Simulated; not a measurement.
# The 1T-HfS2 monolayer between two gates

Aim: charge, voltage and capacitance of the 1T-HfS2 monolayer in a field-effect set-up.

Main program and level: unnamed code; plane-wave DFT, PBE-D3(BJ), built-in PAW.

## (1) The starting structure

The cell holds 3 atoms: 2 S and 1 Hf. Cell: a = 3.640 Å, b = 3.640 Å, c = 37.412 Å, α = 90.0°, β = 90.0°, γ = 120.0°. Vacuum lies along c.

## (2) Relaxation

The starting cell is a guess, so the in-plane lattice and the atoms are relaxed first, with the slab cut off from its images along the normal.

Input file input.yaml:

```yaml
crystal:
  lattice:
    - [3.64, 0.0, 0.0]
    - [-1.82, 3.1523324698, 0.0]
    - [0.0, 0.0, 37.4121591923]
  atoms:
    - { symbol: S, position: [0.6666666667, 0.3333333333, 0.4570706521] }
    - { symbol: Hf, position: [0.0, 0.0, 0.5] }
    - { symbol: S, position: [0.3333333333, 0.6666666667, 0.5429293479] }
  periodic: [true, true, false]
kpoints:
  mp_grid: { grid: [12, 12, 1] }
hamiltonian:
  xc: pbe
  dispersion: d3bj
scf:
  occupations: { method: fermi_dirac, width: 0.05 }
  convergence: { dr2_threshold: 1.0e-09 }
relax:
  f_tol: 0.004
  max_steps: 90
  cell: {}
output:
  write_potential: true
  write_density: true
  volumetric_format: npy
```

Run with:

```console
$ dft run input.yaml --threads 4 --pin off --max-ram 6144MiB --backend cpu --events-out ev --progress --plain --runs-dir out
```

Numbers of over 12 decimals in the logs are rounded to 6 here.

The log of the run:

```text
Warning: relax.cell: scf.convergence.dr2_threshold = 1e-9 eV is looser than the 1.71859545474e-10 eV advised for a relaxation that steers and ends on the stress (1e-10 eV for each atom of the cell: 3, times the square of relax.cell.stress_2d_tol = 0.05 N/m over 13.2 Å (the atoms' height at the walk's start and 5 Å past either face), 3.784e-2 GPa, over a crystal's default 0.05). What an SCF threshold leaves in a stress goes as its square root, and in the free energy as the threshold itself, and one threshold admits the most on a small cell: [figures from the program's tests cut] Set scf.convergence.dr2_threshold to 1.71859545474e-10 eV or tighter. [rest of the remark cut]
Engine: dft, aarch64-unknown-linux-gnu
Pseudopotentials: kind: paw
Pseudopotential: S, paw, valence charge 6, recommended cutoff 420 eV (normal), S.paw
Pseudopotential: Hf, paw, valence charge 26, recommended cutoff 420 eV (normal), Hf.paw
Functional definition: PBE
  parameter kappa = 0.804
  parameter beta = 0.066725
  exchange = pbe_x(kappa = kappa, mu = beta*pi^2/3)
  correlation = pbe_c(beta = beta)
Crystal: 3 atoms, lattice volume = 429.285 Å³
Basis set: ecut = 420 eV, 8285 PW (Γ), exchange–correlation on 50×50×512 points (8 copies of the dense FFT grid, shifted against one another)
Bands: 23, of which v1, the nominal top of the filled ones, is band 19 counted from 1 (18 counted from 0)
Symmetry: 12 space group operations
Space group: P-3m1 (ITA 164), of the structure as read, at distance tolerance 7.5e-5 Å
k-points: 19 of 144
Non-local potential: S, projectors of the file, l = 0: 2, l = 1: 2, l = 2: 2
Non-local potential: Hf, projectors of the file, l = 0: 3, l = 1: 2, l = 2: 2, l = 3: 3
PAW form: soft (Blöchl's): semilocal exchange-correlation on the pseudo side does not see the compensation charge
PAW one-centre angular grid: S, 110 points (default); XC on 64 Gauss nodes
PAW one-centre angular grid: Hf, 590 points (default); XC on 64 Gauss nodes
Initial density: superposition of atomic densities (neutral atoms: chi_scale 0, normalization atom), corrected by the library's trained network
Initial wavefunctions: pseudopotential atomic-orbital guess
Functional: x = pbe(κ = 0.804, μ = 0.219515), c = pbe(β = 0.066725)
SCF iter   1: F=—  HF=-17530.590210 eV  |F-HF|=—  |Δ(HF+E_count)|=         —  Δρ=6.09e-4  dr2=3.20e-3  ethr=1.77e-3  ⟨swp⟩=12.8  Hψ=3061  notcnv=0
preconditioner: auto → Resta (q_TF=auto, 1.821 Å⁻¹)  ε∞=1.7  [insulator: Δε(μ)=0.826 eV  Ē_g=11.504 eV  σ=0.050 eV  W_gap=1.00  n_scr=20 (ndim 8)  ℏωp=9.8 eV  f_vac=0.816  D(μ)=0.00/eV (n_scr^D=0)  ε∞_Penn≈1.7  vacuum switching on, ρ_ref=9.6e-3 e/Å³]
SCF iter   2: F=—  HF=-17530.592027 eV  |F-HF|=—  |Δ(HF+E_count)|=   1.82e-3  Δρ=4.07e-4  dr2=9.61e-4  ethr=8.43e-6  ⟨swp⟩=3.6  Hψ=1393  notcnv=0
SCF iter   3: F=—  HF=-17530.592332 eV  |F-HF|=—  |Δ(HF+E_count)|=   3.05e-4  Δρ=2.01e-4  dr2=3.98e-4  ethr=2.53e-6  ⟨swp⟩=3.5  Hψ=834  notcnv=0
SCF iter   4: F=—  HF=-17530.592561 eV  |F-HF|=—  |Δ(HF+E_count)|=   2.29e-4  Δρ=6.67e-5  dr2=1.58e-5  ethr=1.05e-6  ⟨swp⟩=2.9  Hψ=711  notcnv=0
SCF iter   5: F=—  HF=-17530.592755 eV  |F-HF|=—  |Δ(HF+E_count)|=   1.94e-4  Δρ=1.44e-5  dr2=8.40e-7  ethr=4.16e-8  ⟨swp⟩=3.5  Hψ=1024  notcnv=0
SCF iter   6: F=—  HF=-17530.592846 eV  |F-HF|=—  |Δ(HF+E_count)|=   9.14e-5  Δρ=3.83e-6  dr2=5.41e-8  ethr=2.21e-9  ⟨swp⟩=3.2  Hψ=925  notcnv=0
SCF iter   7: F=—  HF=-17530.592846 eV  |F-HF|=—  |Δ(HF+E_count)|=   1.22e-7  Δρ=8.88e-7  dr2=2.87e-9  ethr=1.42e-10  ⟨swp⟩=3.0  Hψ=1045  notcnv=0
SCF iter   8: F=—  HF=-17530.592846 eV  |F-HF|=—  |Δ(HF+E_count)|=   1.80e-8  Δρ=5.62e-7  dr2=1.10e-9  ethr=2.63e-12  ⟨swp⟩=12.1  Hψ=3883  notcnv=0
SCF iter   9: F=-17530.592846 eV  HF=-17530.592846 eV  |F-HF|=2.18e-10  |Δ(HF+E_count)|=   6.37e-9  Δρ=9.76e-8  dr2=3.36e-11  ethr=2.63e-12  ⟨swp⟩=9.8  Hψ=2929  notcnv=0
SCF 1 converged in 9 iterations: F = -17530.592846 eV  dr2 = 3.36e-11
  greatest PAW one-centre occupation: 0.999 electrons in one spin orbital (limit 2), on the Hf atom at site 1 (counted from 0), in its partial waves of l = 0
relax step   1: F+E_penalty+E_count = -17530.59284614 eV  Δ(F+E_penalty+E_count) = +0.000e0 eV  max|allowed force component| = 1.748e0 eV/Å  Δτ_max = 0.0000 Å  P = -3.972 N/m  Ω = 429.285 Å³  fix = [c, alpha, beta]  reactions: c +0.000 N/m  (9 SCF iters, accepted)
Crystal: 3 atoms, lattice volume = 426.269 Å³
Basis set: ecut = 420 eV, 8201 PW (Γ), exchange–correlation on 50×50×512 points (8 copies of the dense FFT grid, shifted against one another)
Initial density: handed on by an earlier stage of this run
Initial wavefunctions: those handed on with the density
iter 1 solved again at ethr=7.19e-4 eV; its pass at ethr=3.10e-3 eV (dr2=2.73e-1 eV) is discarded
SCF iter   1: F=—  HF=-17530.940031 eV  |F-HF|=—  |Δ(HF+E_count)|=         —  Δρ=4.58e-3  dr2=3.33e-1  ethr=7.19e-4  ⟨swp⟩=2.0  Hψ=3779  notcnv=0
eigensolver tolerance schedule calibrated: the retry pair's looser diagonalisation under-reported the residual by θ = 0.18 (0.29/decade); ethr = c·dr2/N_el runs at the constant in force after the calibration composes with the one it found (an armed cap, an earlier calibration), c = 1.2e-2
preconditioner: auto → Resta (q_TF=auto, 1.824 Å⁻¹)  ε∞=1.7  [insulator: Δε(μ)=1.233 eV  Ē_g=11.744 eV  σ=0.050 eV  W_gap=1.00  n_scr=20 (ndim 8)  ℏωp=9.9 eV  f_vac=0.827  D(μ)=0.00/eV (n_scr^D=0)  ε∞_Penn≈1.7  vacuum switching on, ρ_ref=1.0e-2 e/Å³]
SCF iter   2: F=—  HF=-17530.883731 eV  |F-HF|=—  |Δ(HF+E_count)|=   5.63e-2  Δρ=2.63e-3  dr2=8.11e-2  ethr=1.08e-4  ⟨swp⟩=5.3  Hψ=1440  notcnv=0
SCF iter   3: F=—  HF=-17530.865192 eV  |F-HF|=—  |Δ(HF+E_count)|=   1.85e-2  Δρ=9.43e-4  dr2=3.85e-3  ethr=2.62e-5  ⟨swp⟩=3.6  Hψ=1165  notcnv=0
SCF iter   4: F=—  HF=-17530.864422 eV  |F-HF|=—  |Δ(HF+E_count)|=   7.70e-4  Δρ=2.93e-4  dr2=2.98e-4  ethr=1.25e-6  ⟨swp⟩=3.8  Hψ=1172  notcnv=0
SCF iter   5: F=—  HF=-17530.864360 eV  |F-HF|=—  |Δ(HF+E_count)|=   6.21e-5  Δρ=9.56e-5  dr2=2.87e-5  ethr=9.65e-8  ⟨swp⟩=3.3  Hψ=1037  notcnv=0
SCF iter   6: F=—  HF=-17530.864443 eV  |F-HF|=—  |Δ(HF+E_count)|=   8.25e-5  Δρ=2.31e-5  dr2=1.80e-6  ethr=9.29e-9  ⟨swp⟩=3.3  Hψ=1078  notcnv=0
SCF iter   7: F=—  HF=-17530.864443 eV  |F-HF|=—  |Δ(HF+E_count)|=   7.75e-7  Δρ=3.06e-6  dr2=2.89e-8  ethr=5.83e-10  ⟨swp⟩=3.2  Hψ=996  notcnv=0
SCF iter   8: F=—  HF=-17530.864443 eV  |F-HF|=—  |Δ(HF+E_count)|=   4.11e-8  Δρ=7.78e-7  dr2=2.44e-9  ethr=9.35e-12  ⟨swp⟩=3.5  Hψ=1181  notcnv=0
SCF iter   9: F=-17530.864443 eV  HF=-17530.864443 eV  |F-HF|=1.64e-10  |Δ(HF+E_count)|=  9.20e-10  Δρ=8.83e-8  dr2=2.28e-11  ethr=1.00e-12  ⟨swp⟩=11.5  Hψ=3622  notcnv=0
SCF 2 converged in 9 iterations: F = -17530.864443 eV  dr2 = 2.28e-11
relax step   2: F+E_penalty+E_count = -17530.86444347 eV  Δ(F+E_penalty+E_count) = -2.716e-1 eV  max|allowed force component| = 4.929e-1 eV/Å  Δτ_max = 0.1950 Å  P = +0.926 N/m  Ω = 426.269 Å³  energy of the carried Pulay correction = +5.897e-5 eV  fix = [c, alpha, beta]  reactions: c +0.000 N/m  (9 SCF iters, accepted)
Crystal: 3 atoms, lattice volume = 426.021 Å³
Basis set: ecut = 420 eV, 8189 PW (Γ), exchange–correlation on 50×50×512 points (8 copies of the dense FFT grid, shifted against one another)
iter 1 solved again at ethr=4.50e-5 eV; its pass at ethr=3.10e-3 eV (dr2=1.71e-2 eV) is discarded
SCF iter   1: F=—  HF=-17530.887863 eV  |F-HF|=—  |Δ(HF+E_count)|=         —  Δρ=1.05e-3  dr2=1.74e-2  ethr=4.50e-5  ⟨swp⟩=2.6  Hψ=3082  notcnv=0
preconditioner: auto → Resta (q_TF=auto, 1.824 Å⁻¹)  ε∞=1.7  [insulator: Δε(μ)=1.263 eV  Ē_g=11.694 eV  σ=0.050 eV  W_gap=1.00  n_scr=20 (ndim 8)  ℏωp=9.9 eV  f_vac=0.822  D(μ)=0.00/eV (n_scr^D=0)  ε∞_Penn≈1.7  vacuum switching on, ρ_ref=9.9e-3 e/Å³]
SCF iter   2: F=—  HF=-17530.885150 eV  |F-HF|=—  |Δ(HF+E_count)|=   2.71e-3  Δρ=6.39e-4  dr2=5.27e-3  ethr=4.50e-5  ⟨swp⟩=3.0  Hψ=786  notcnv=0
SCF iter   3: F=—  HF=-17530.883992 eV  |F-HF|=—  |Δ(HF+E_count)|=   1.16e-3  Δρ=2.27e-4  dr2=2.41e-4  ethr=1.39e-5  ⟨swp⟩=3.1  Hψ=842  notcnv=0
SCF iter   4: F=—  HF=-17530.883940 eV  |F-HF|=—  |Δ(HF+E_count)|=   5.23e-5  Δρ=7.23e-5  dr2=2.06e-5  ethr=6.34e-7  ⟨swp⟩=3.3  Hψ=997  notcnv=0
SCF iter   5: F=—  HF=-17530.884040 eV  |F-HF|=—  |Δ(HF+E_count)|=   1.01e-4  Δρ=2.67e-5  dr2=2.06e-6  ethr=5.43e-8  ⟨swp⟩=2.8  Hψ=992  notcnv=0
SCF iter   6: F=—  HF=-17530.884130 eV  |F-HF|=—  |Δ(HF+E_count)|=   8.92e-5  Δρ=4.84e-6  dr2=8.18e-8  ethr=5.41e-9  ⟨swp⟩=3.4  Hψ=1086  notcnv=0
SCF iter   7: F=—  HF=-17530.884130 eV  |F-HF|=—  |Δ(HF+E_count)|=   2.14e-8  Δρ=1.06e-6  dr2=4.45e-9  ethr=2.15e-10  ⟨swp⟩=2.9  Hψ=936  notcnv=0
SCF iter   8: F=-17530.884130 eV  HF=-17530.884130 eV  |F-HF|=6.44e-10  |Δ(HF+E_count)|=   3.89e-9  Δρ=3.22e-7  dr2=5.02e-10  ethr=2.63e-12  ⟨swp⟩=12.5  Hψ=3886  notcnv=0
SCF 3 converged in 8 iterations: F = -17530.884130 eV  dr2 = 5.02e-10
relax step   3: F+E_penalty+E_count = -17530.88412969 eV  Δ(F+E_penalty+E_count) = -1.969e-2 eV  max|allowed force component| = 4.315e-2 eV/Å  Δτ_max = 0.0444 Å  P = -0.324 N/m  Ω = 426.021 Å³  energy of the carried Pulay correction = +6.384e-5 eV  fix = [c, alpha, beta]  reactions: c -0.000 N/m  (8 SCF iters, accepted)
[...]
relax step   4: F+E_penalty+E_count = -17530.88464467 eV  Δ(F+E_penalty+E_count) = -5.150e-4 eV  max|allowed force component| = 2.378e-3 eV/Å  Δτ_max = 0.0008 Å  P = -0.080 N/m  Ω = 424.687 Å³  energy of the carried Pulay correction = +9.006e-5 eV  fix = [c, alpha, beta]  reactions: c -0.000 N/m  (8 SCF iters, accepted)
[...]
relax step   5: F+E_penalty+E_count = -17530.88469780 eV  Δ(F+E_penalty+E_count) = -5.312e-5 eV  max|allowed force component| = 9.857e-4 eV/Å  Δτ_max = 0.0009 Å  P = -0.000 N/m  Ω = 424.058 Å³  energy of the carried Pulay correction = +1.025e-4 eV  fix = [c, alpha, beta]  reactions: c -0.000 N/m  (6 SCF iters, accepted)
Initial wavefunctions: pseudopotential atomic-orbital guess (no wavefunctions were taken with the density)
iter 1 solved again at ethr=5.12e-8 eV; its pass at ethr=3.10e-3 eV (dr2=1.95e-5 eV) is discarded
SCF iter   1: F=—  HF=-17530.884392 eV  |F-HF|=—  |Δ(HF+E_count)|=         —  Δρ=4.38e-6  dr2=1.38e-8  ethr=5.12e-8  ⟨swp⟩=6.7  Hψ=5639  notcnv=0
SCF iter   2: F=—  HF=-17530.884587 eV  |F-HF|=—  |Δ(HF+E_count)|=   1.95e-4  Δρ=2.87e-6  dr2=1.46e-8  ethr=3.64e-11  ⟨swp⟩=5.1  Hψ=1594  notcnv=0
SCF iter   3: F=—  HF=-17530.884587 eV  |F-HF|=—  |Δ(HF+E_count)|=   1.84e-9  Δρ=1.43e-6  dr2=2.21e-9  ethr=3.64e-11  ⟨swp⟩=2.2  Hψ=791  notcnv=0
SCF iter   4: F=—  HF=-17530.884587 eV  |F-HF|=—  |Δ(HF+E_count)|=   2.57e-9  Δρ=5.75e-7  dr2=1.89e-9  ethr=2.63e-12  ⟨swp⟩=18.3  Hψ=4299  notcnv=0
SCF iter   5: F=-17530.884587 eV  HF=-17530.884587 eV  |F-HF|=5.82e-10  |Δ(HF+E_count)|=  1.75e-10  Δρ=1.77e-7  dr2=3.31e-11  ethr=2.63e-12  ⟨swp⟩=7.7  Hψ=3039  notcnv=0
SCF 6 converged in 5 iterations: F = -17530.884587 eV  dr2 = 3.31e-11
relax step   6: F+E_penalty+E_count = -17530.88458685 eV  Δ(F+E_penalty+E_count) = +1.109e-4 eV  max|allowed force component| = 1.043e-3 eV/Å  Δτ_max = 0.0000 Å  P = +0.001 N/m  Ω = 424.058 Å³  fix = [c, alpha, beta]  reactions: c +0.000 N/m  stress off target by 1.27e-3 N/m on what of the cell is left free  SCF on the basis re-selected at this cell (its energy is not comparable with the rows above)  (5 SCF iters)
basis re-selected at this cell: Δ(F+E_penalty+E_count) = +1.109e-4 eV, ΔP = +0.001 N/m vs the last step (what re-selecting the basis moved, of the pressure what is left beyond the Pulay correction that the steps carried, after the strain that the cell walked since its last selection, with what the two solves' SCF thresholds leave and, on support functions, any second-order correction that the steps lacked; it is no m [...]
WARN: The output density's exchange-correlation potential varies sharply where the density is thin. Do not read a vacuum level from v_tot or v_xc, or from such a field of the output density. On a cell that repeats whose density bears no net charge and no dipole along the vacuum's axis use v_es (v_loc + v_h of the components); under efield.dipole_correction with no amplitude use v_es + v_field, which holds any externa [...]
SCF converged after 5 iterations
Free energy (F): -17530.884587 eV
Harris-Foulkes:  -17530.884587 eV  (|F-HF|=5.82e-10)
Internal energy: -17530.884586 eV  (E = F + TS)
E sigma→0 (E₀):  -17530.884587 eV
Entropy (-TS):   -0.000000 eV (-0.000 meV/atom)
Fermi energy:    -5.755709 eV
--- Per-component energies (eV) ---
  E_band       = -789.522803
  E_kinetic    = 634.100727
  E_local      = -101476.015873  (includes V_loc(G=0)·N_el)
  E_nonlocal   = -1186.862199
  E_hartree    = 50132.330028
  E_xc         = -493.947969
  E_vxc        = -440.554865  (∫ρ·V_xc dr)
  E_paw        = -8127.416212  (= ΣΔE_a)
  E_vpaw       = 1415.148939  (= ΣTr[D̂ρ^β])
  E_aug_tail   = 0.000002  (compensation charges beyond the density's cutoff)
  E_ewald      = 42987.612202
  E_disp       = -0.685292  (pairwise vdW)
  E_smearing   = -0.000000  (= −TS)
  E_closure    = -0.000000  (closes the sum)
  Σ components = -17530.884587   (vs F -17530.884587, Δ=0.00e0)
--- Forces (eV/Å), atoms counted from 1 ---
  atom   1  S     -0.00000000     0.00000000    -0.00104324
  atom   2  Hf     0.00000000     0.00000000     0.00000000
  atom   3  S      0.00000000    -0.00000000     0.00104324
  max |Σ_I F_I| component: 9.25e-18 eV/Å
--- 2D stress c σ (N/m, compression-positive) ---
        0.001270       0.000000      -0.000000
        0.000000       0.001270      -0.000000
       -0.000000      -0.000000       0.000000
  P = ½ c Tr σ = 0.0013 N/m
--- Band table (eV; the first three rows and the last of 19) ---
  k-point 0: bands = [... 15 lower, -8.9555, -7.2646, -6.3363, -6.3363, -4.2792, -4.2792, -3.5751, -1.0284]
  k-point 1: bands = [... 15 lower, -8.9131, -7.0920, -6.8523, -6.5393, -4.2556, -4.0247, -3.4172, -1.1009]
  k-point 2: bands = [... 15 lower, -8.8102, -7.8613, -6.9239, -6.8613, -4.4230, -3.5027, -3.0509, -1.4551]
  k-point 18: bands = [... 15 lower, -9.8013, -8.2388, -8.2388, -8.1573, -3.5145, -2.7231, -2.7231, -0.3979]
  the weakly bound empty levels are not read free of the cell's end (no_gap_told)
--- Relaxed structure (5 steps of the walk, 5 accepted, 1 SCFs on fresh bases) ---
  F+E_penalty+E_count = -17530.88458685 eV   max|allowed force component| = 1.043e-3 eV/Å   (the final SCF, on the basis selected at the relaxed cell)
  cell:  # Å, volume = 424.0583 Å³
    - [3.617771, 0.0, 0]
    - [-1.808886, 3.133082, 0]
    - [0, 0, 37.4121591923]
  atoms:
    - { symbol: S, position: [0.666667, 0.333333, 0.461094] }
    - { symbol: Hf, position: [0, 0, 0.500000] }
    - { symbol: S, position: [0.333333, 0.666667, 0.538906] }
```

Wall time 16 s (4 threads of Arm Neoverse V2, shared host); peak memory 0.78 GiB.

Step by step:

| step | energy less that of the first step (eV) | largest force component (eV/Å) | volume (Å³) |
| --- | --- | --- | --- |
| 1 | 0.0000 | 1.7485 | 429.29 |
| 2 | -0.2716 | 0.4929 | 426.27 |
| 3 | -0.2913 | 0.0432 | 426.02 |
| 4 | -0.2918 | 0.0024 | 424.69 |
| 5 | -0.2919 | 0.0010 | 424.06 |
| 6* | -0.2917 | 0.0010 | 424.06 |

Relaxation steps marked * repeat the geometry before them on a plane-wave basis chosen anew for their cell, so energy and pressure can jump there.

The run keeps the 12 symmetry operations that it works with, so distortions that break them were not tested.

| cell as run | before | after | change |
| --- | --- | --- | --- |
| a (Å) | 3.640 | 3.618 | -0.6 % |
| b (Å) | 3.640 | 3.618 | -0.6 % |

The atoms that moved most (Å, along periodic axes as changes of fractional coordinates times the final cell, across vacuum about the mean position):

| atom | dx | dy | dz | length |
| --- | --- | --- | --- | --- |
| S3 | 0.000 | 0.000 | -0.151 | 0.151 |
| S1 | 0.000 | 0.000 | 0.151 | 0.151 |

The relaxed structure:

```xyz
3
Lattice="3.6178 0.0000 0.0000 -1.8089 3.1331 0.0000 0.0000 0.0000 37.4122" Properties=species:S:1:pos:R:3
S     1.8089    1.0444   17.2505
Hf    0.0000    0.0000   18.7061
S     0.0000    2.0887   20.1616
```

The lattice constant a goes from 3.640 to 3.618 Å.

(Continued in part 2 of 3.)

[Logs are printed without paths, hosts, clocks, repeated set-up lines and the standing remarks that a program may print on its own settings, such as how far it seeks lower states.]

[Hosts, paths, dates, database ids (printed as entryN), source tags and the programs' standing remarks are cut or masked in the printed files.]

[Maps of the electrostatic potential energy from the program leave out the sawtooth potential of an applied field or a dipole correction, so their vacuum need not be flat; planar profiles and work functions include it.]
